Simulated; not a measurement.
Records of electronic-structure calculations. Some values are withheld and marked by numbers in brackets.

```cif
data_sr
_symmetry_space_group_name_H-M 'P 1'
_symmetry_Int_Tables_number 1
_cell_length_a 6.0800
_cell_length_b 4.2992
_cell_length_c 28.7480
_cell_angle_alpha 90.000
_cell_angle_beta 90.000
_cell_angle_gamma 90.000
_cell_volume 751.45
loop_
_atom_site_label
_atom_site_type_symbol
_atom_site_fract_x
_atom_site_fract_y
_atom_site_fract_z
_atom_site_occupancy
Sr1 Sr 0.50000 0.50000 0.31307 1
Sr2 Sr 0.00000 0.00000 0.38784 1
Sr3 Sr 0.50000 0.50000 0.46261 1
Sr4 Sr 0.00000 0.00000 0.53739 1
Sr5 Sr 0.50000 0.50000 0.61216 1
Sr6 Sr 0.00000 0.00000 0.68693 1
_calc_subject 'How Sr(110) screens a field'
_calc_method 'plane-wave DFT, PBE, built-in PAW (and 1 further level or step)'
_calc_program 'unnamed code'
_calc_settings_of_one_run 'cutoff 420 eV, 8×12×1 k-mesh, smearing width 0.1 eV, metal Sr, face 110, 6 layers'
_calc_cost '8 runs, 6.6 min in all on 2 threads of Intel Xeon 6975P-C (Granite Rapids), shared host (the runs of this entry)'
_calc_notes 'The program’s warnings: xc potential rough in thin density. The atoms are held at bulk positions with the tabulated experimental lattice constant.'
_calc_work_function '2.59 eV'
_calc_image_plane_upper_face '[1]'
_calc_induced_electrons_on_the_upper_face_over_eps_0e '-1.000'
_calc_equivalent_conductor_thickness_p_eps_0ae '15.8 Å'
_calc_inner_field_over_outer_field '-0.00270'
```

Fill in the bracketed values.

[1] image plane, upper face (Sr(110)): 2.50 Å. The induced charge has its centre 2.50 Å outside the outermost atoms; this is the plane from which a capacitor's gap or an image potential counts.

[Logs are printed without paths, hosts, clocks, repeated set-up lines and the standing remarks that a program may print on its own settings, such as how far it seeks lower states.]

[Hosts, paths, dates, database ids (printed as entryN), source tags and the programs' standing remarks are cut or masked in the printed files.]

[Maps of the electrostatic potential energy from the program leave out the sawtooth potential of an applied field or a dipole correction, so their vacuum need not be flat; planar profiles and work functions include it.]
